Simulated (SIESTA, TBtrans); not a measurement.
# Transport through 9 atomic layers of ZnS(001), S-terminated, between Pd(100) leads (relaxed at zero bias, lead layers held), part 3 of 3

A study of how the conductance of 9 atomic layers of ZnS(001), S-terminated, between Pd(100) leads (relaxed at zero bias, lead layers held) changes with the level of theory. The current runs along the third cell vector; the first and last atoms are layers of the leads.

SIESTA 5.4.2 and TBtrans 5.4.2; PBE, numerical atomic orbitals (DZP), PseudoDojo norm-conserving files converted to PSML; other levels are named step by step (the session's first sound run).

So far, conductance (G₀): step 5 (transmission at zero bias, case PBE, DZP, periodic) 0.0141. Also open channels of the lead: step 5 3.16.

In doubt: a PseudoDojo file used here is known to give poor structures and forces (steps 6, 7), which bears on pressures, cells, forces and phonons.

## 6. Self-consistent junction, 0 V, case basis SZP

This step: PBE, numerical atomic orbitals (SZP), PseudoDojo norm-conserving files converted to PSML; periodic run of the junction (SIESTA 5.4.2).

Changed here: basis SZP. A smaller basis is cheaper as a rule and a larger one more complete; the conductance shows what that is worth. The electrode was run again at this level first.

DEV.fdf

```
SystemLabel DEV
NumberOfAtoms 35
NumberOfSpecies 3
%block ChemicalSpeciesLabel
  1 46 Pd
  2 16 S
  3 30 Zn
%endblock ChemicalSpeciesLabel
LatticeConstant 1.0 Ang
%block LatticeVectors
  3.940000 0.000000 0.000000
  0.000000 3.940000 0.000000
  0.000000 0.000000 37.463326
%endblock LatticeVectors
AtomicCoordinatesFormat Ang
%block AtomicCoordinatesAndAtomicSpecies
  0.000000 0.000000 0.985000 1
  1.970000 1.970000 0.985000 1
  1.970000 0.000000 2.955000 1
  0.000000 1.970000 2.955000 1
  0.000000 0.000000 4.925000 1
  1.970000 1.970000 4.925000 1
  1.970000 0.000000 6.895000 1
  0.000000 1.970000 6.895000 1
  -0.000000 0.000000 8.894876 1
  1.970000 1.970000 8.830023 1
  1.970000 0.000000 10.804771 1
  0.000000 1.970000 10.938043 1
  0.000000 0.000000 12.376642 2
  1.970000 0.000000 13.759597 3
  1.970000 1.970000 15.087457 2
  -0.000000 1.970000 16.419930 3
  0.000000 -0.000000 17.748801 2
  1.970000 -0.000000 19.075925 3
  1.970000 1.970000 20.406960 2
  0.000000 1.970000 21.732241 3
  0.000000 0.000000 23.115479 2
  1.970000 0.000000 24.554750 1
  -0.000000 1.970000 24.689008 1
  0.000000 -0.000000 26.597850 1
  1.970000 1.970000 26.662954 1
  1.970000 0.000000 28.602828 1
  0.000000 1.970000 28.597749 1
  0.000000 0.000000 30.568326 1
  1.970000 1.970000 30.568326 1
  1.970000 0.000000 32.538326 1
  0.000000 1.970000 32.538326 1
  0.000000 0.000000 34.508326 1
  1.970000 1.970000 34.508326 1
  1.970000 0.000000 36.478326 1
  0.000000 1.970000 36.478326 1
%endblock AtomicCoordinatesAndAtomicSpecies
XC.Functional GGA
XC.Authors PBE
PAO.BasisSize SZP
PAO.EnergyShift 0.01 Ry
PAO.SplitNorm 0.15
Mesh.Cutoff 300 Ry
ElectronicTemperature 300 K
Spin non-polarized
MaxSCFIterations 200
SCF.MustConverge true
SCF.DM.Tolerance 0.0001
SCF.H.Tolerance 0.001 eV
SCF.Mixer.Method Pulay
SCF.Mixer.Weight 0.05
SCF.Mixer.History 10
WriteMullikenPop 1
%block kgrid.MonkhorstPack
  8 0 0 0.0
  0 8 0 0.0
  0 0 2 0.0
%endblock kgrid.MonkhorstPack
%block TS.Elecs
  Left
  Right
%endblock TS.Elecs
%block TS.Elec.Left
  HS ELEC.TSHS
  DM-init bulk
  chemical-potential Left
  semi-inf-direction -A3
  electrode-position 1
  bulk true
  Eta 0.0001 eV
  Out-of-core true
  tbt.Out-of-core false
%endblock TS.Elec.Left
%block TS.Elec.Right
  HS ELEC.TSHS
  DM-init bulk
  chemical-potential Right
  semi-inf-direction +A3
  electrode-position end -1
  bulk true
  Eta 0.0001 eV
  Out-of-core true
  tbt.Out-of-core false
%endblock TS.Elec.Right
%block TS.ChemPots
  Left
  Right
%endblock TS.ChemPots
%block TS.ChemPot.Left
  mu V/2
  contour.eq
    begin
      C-Left
      T-Left
    end
%endblock TS.ChemPot.Left
%block TS.Contour.C-Left
  part circle
  from -150.0 eV + V/2 to -10 kT + V/2
  points 40
  method g-legendre
%endblock TS.Contour.C-Left
%block TS.Contour.T-Left
  part tail
  from prev to inf
  points 10
  method g-fermi
%endblock TS.Contour.T-Left
%block TS.ChemPot.Right
  mu -V/2
  contour.eq
    begin
      C-Right
      T-Right
    end
%endblock TS.ChemPot.Right
%block TS.Contour.C-Right
  part circle
  from -150.0 eV - V/2 to -10 kT - V/2
  points 40
  method g-legendre
%endblock TS.Contour.C-Right
%block TS.Contour.T-Right
  part tail
  from prev to inf
  points 10
  method g-fermi
%endblock TS.Contour.T-Right
TS.Elecs.Neglect.Principal true
TS.Contours.Eq.Pole 2.5 eV
%block TS.Contours.nEq
  neq
%endblock TS.Contours.nEq
%block TS.Contour.nEq.neq
  part line
  from -|V|/2 - 5 kT to |V|/2 + 5 kT
  delta 0.02 eV
  method mid-rule
%endblock TS.Contour.nEq.neq
Diag.ParallelOverK true
SaveElectrostaticPotential true
DM.UseSaveDM true
SolutionMethod diagon
TS.HS.Save true
```

On the command line:

```sh
$ OMP_NUM_THREADS=1 mpirun -n 4 siesta DEV.fdf > szp.scf0.out
```

The log of the run:

```text
[...]
initatomlists: Number of atoms, orbitals, and projectors:     35   435   630
siesta: k-grid: Number of k-points = 77
Attempting to read DM from file... Failed...
InitMesh: MESH = 48 x 48 x 400 = 921600
[...]
iscf     Eharris(eV)        E_KS(eV)     FreeEng(eV)     dDmax    Ef(eV) dHmax(eV)
[...]
scf:   43  -120070.239548  -120070.239548  -120070.383189  0.000046 -4.621221  0.002541
   scf:   44  -120070.239549  -120070.239549  -120070.383189  0.000026 -4.621220  0.002449
   scf:   45  -120070.239541  -120070.239545  -120070.383189  0.000022 -4.621247  0.001630
   scf:   46  -120070.239543  -120070.239544  -120070.383190  0.000010 -4.621249  0.000565
[...]
SCF Convergence by DM+H criterion
max |DM_out - DM_in|         :     0.0000102396
max |H_out - H_in|      (eV) :     0.0005649667
SCF cycle converged after 46 iterations
siesta:         Total = -120070.239544
siesta:         Fermi =      -4.621249
Job completed
```

The job ended after 5.3 min (4 MPI ranks of Arm Neoverse V2, shared host; peak memory 1.3 GiB).

This step gave:

```yaml
free_energy: -120070.3832 eV
fermi_energy: -4.621 eV
orbitals: 435
lead_step: 0.003047 eV
```

Counted from each run's Fermi level, the end layer's on-site energies lie 0.0030 eV from those of the bulk electrode, a small step on average. The largest force on an atom between the electrode layers is 0.41 eV/Å.

## 7. T(E) at 0 V, case basis SZP

This step: PBE, numerical atomic orbitals (SZP), PseudoDojo norm-conserving files converted to PSML; Hamiltonian of the periodic cell between leads' self-energies (TBtrans 5.4.2).

TBT.fdf

```
TS.Voltage 0 eV
TBT.HS DEV.TSHS
%block TBT.k
  14 0 0 0.0
  0 14 0 0.0
  0 0 1 0.0
%endblock TBT.k
%block TBT.Contour.line
  from -1.02 eV to 1.02 eV
  delta 0.04 eV
  method mid-rule
%endblock TBT.Contour.line
TBT.T.Bulk true
TBT.DOS.Gf true
TBT.T.Eig 0
TBT.Elecs.Eta 0.0001 eV
%include DEV.fdf
```

On the command line:

```sh
$ OMP_NUM_THREADS=1 mpirun -n 4 tbtrans TBT.fdf > szp.tbt0.out
```

The log of the run:

```text
[set-up: chosen lines alone; mixer, timer, moment and ruler lines and repeats of a warning are left out throughout]
                           *  WELCOME TO TBtrans  *
reinit: Reading from file TBT.fdf
reinit: System Label: DEV
tbt: Number of transport k-points = 100
tbt: Electronic temperature (reference)             =  300.0000 K
tbt: No applied bias
tbt:           >> Electrodes <<
tbt: >> Left
tbt:   Chemical shift                               =    0.000000 eV
tbt:   Electronic temperature                       =  300.000000 K
[...]
tbt:   Electronic temperature                       =  300.000000 K
tbt:   Electrode self-energy imaginary Eta          =  0.1000E-03 eV
ts:              >> TBtrans contour <<
 Left principal cell is perfect!
 Right principal cell is perfect!
Region (19): [A]-device
  [ 9 -- 27 ]
  [ 1 -- 8 ]
  [ 9 -- 14 ]
  [ 28 -- 35 ]
  [ 21 -- 27 ]
Region (4): [TRI] device region
tbt: [memory] sum of electrode and sparse: 8.088 MB
tbt: Estimated file size of DEV.TBT.nc: 8.530 MB
[...]
Currents (ensure entire Fermi function window):
Left -> Right, V [V] / I [A]:  0.00000     V /  0.00000     A
Left -> Right, V [V] / P [W]:  0.00000     V /  0.00000     W
```

Run time: 2.2 min. Hardware: 4 MPI ranks; peak memory 0.2 GiB.

Numbers from this step:

- transmission at the Fermi level: 0.004327
- open channels of the lead: 3.078
- conductance: 0.003553 G₀
- conductance per area: 1.77e12 S/m²

One spin. Table of transmission by energy, zero at the Fermi level:

```csv
energy (eV),transmission
-1.000,0.00205
-0.920,0.00177
-0.800,0.00150
-0.720,0.00127
-0.600,0.00130
-0.520,0.00145
-0.440,0.00111
-0.320,0.00142
-0.240,0.00199
-0.160,0.00254
-0.040,0.00341
0.000,0.00433
0.040,0.00283
0.120,0.0166
0.160,0.00220
0.240,0.00154
0.320,0.00867
0.440,7.8e-4
0.520,4.1e-4
0.600,3.1e-4
0.720,2.7e-4
0.800,2.7e-4
0.920,2.9e-4
1.000,3.1e-4
```

The conductance is 0.00355 G0, 0.25 times that of the case PBE, DZP, periodic. That is a thermal mean; T at the Fermi level itself gives 0.00433 G0, and T(E) is not smooth near it. Per area that is a resistance of 0.564 Ω µm².

## 8. The ladder of levels

This step: transmission of one junction over levels of basis, functional and code, with cost (SIESTA post-processed).

The levels are set side by side. They share one geometry, unless a row names other leads, so they differ by the settings that each row names.

Times from shared hosts. Ladder, by row:

```csv
level,program,"T at E_F, sum over listed spins",conductance (G0),r.m.s. of T(E) from the first row,"core-minutes, all zero-bias steps"
"PBE, DZP, periodic",TBtrans,0.01514,0.01414,0,75.8
basis SZP,TBtrans,0.004327,0.003553,0.006323,31.06
```

1e-10 stands for smaller values and for energies where a level's lead has no channel. The transmission by energy, zero at the Fermi level:

```csv
energy (eV),"PBE, DZP, periodic",basis SZP
-1.000,0.00454,0.00205
-0.960,0.00436,0.00192
-0.880,0.00412,0.00168
-0.840,0.00406,0.00174
-0.800,0.00383,0.00150
-0.720,0.00395,0.00127
-0.680,0.00391,0.00128
-0.640,0.00396,0.00140
-0.560,0.00395,0.00129
-0.520,0.00404,0.00145
-0.440,0.00412,0.00111
-0.400,0.00445,0.00119
-0.360,0.00475,0.00126
-0.280,0.00595,0.00169
-0.240,0.00661,0.00199
-0.200,0.00755,0.00226
-0.120,0.00920,0.00324
-0.080,0.0120,0.00278
-0.040,0.0137,0.00341
0.000,0.0151,0.00433
0.040,0.0165,0.00283
0.080,0.00877,0.00203
0.120,0.0116,0.0166
0.160,0.0120,0.00220
0.200,0.0112,0.00135
0.240,0.00843,0.00154
0.280,0.0124,0.00167
0.360,0.00851,0.00139
0.400,0.00666,8.3e-4
0.440,0.00557,7.8e-4
0.520,0.00482,4.1e-4
0.560,0.00482,3.5e-4
0.640,0.00522,2.9e-4
0.680,0.00554,2.8e-4
0.720,0.00596,2.7e-4
0.800,0.00710,2.7e-4
0.840,0.00785,2.7e-4
0.880,0.00877,2.8e-4
0.960,0.0111,3.0e-4
1.000,0.0126,3.1e-4
```

## 9. Outcome

```
conductance, PBE, DZP, periodic                                                      : 0.0141 G₀
conductance, basis SZP                                                               : 0.00355 G₀
largest force component left on a free atom in the relaxation shown, at its settings : 0.0866 eV/Å
```

In words: The conductance is 0.0141 G0 by PBE, DZP, periodic and spans 0.00355 (basis SZP) to 0.0141 G0 (PBE, DZP, periodic) over the 2 levels of the ladder counted here; side tests aren't counted. So the choice decides the result. In the case PBE, DZP, periodic the junction passes 0.44 % of what the lead's channels allow, which is tunnelling. Among rungs that give a conductance the cost spans 31 to 76 core-minutes on shared hosts, where costs within about 30 % count as alike and the number of cycles enters too; no other level comes within 10 % of the conductance by PBE, DZP, periodic. In the case basis SZP T(E) doesn't run one way near the Fermi level; it lies from 0.0020 to 0.0043 within 0.08 eV. The transverse mesh and the energy step were not refined, so the conductance is not shown to be converged. The join to the bulk electrodes is poor in 1 of the transmission runs shown, as the density of states beside them shows, so differences of a few per cent between cases aren't significant. The barrier is strained to the lead's lattice, with one termination and registry; semilocal functionals give it too small a gap. Of the session's 8 records, 1 is not shown: repeated electrode runs and relaxations, cycles of the same form as earlier ones, some side tests of settings, or summaries that rest on unsound runs.

[Logs are printed without paths, hosts, clocks, repeated set-up lines and the standing remarks that a program may print on its own settings, such as how far it seeks lower states.]

[Hosts, paths, dates, database ids (printed as entryN), source tags and the programs' standing remarks are cut or masked in the printed files.]

[The hand estimate by Mott's formula is printed only where it lies within 25 % of the full integral.]
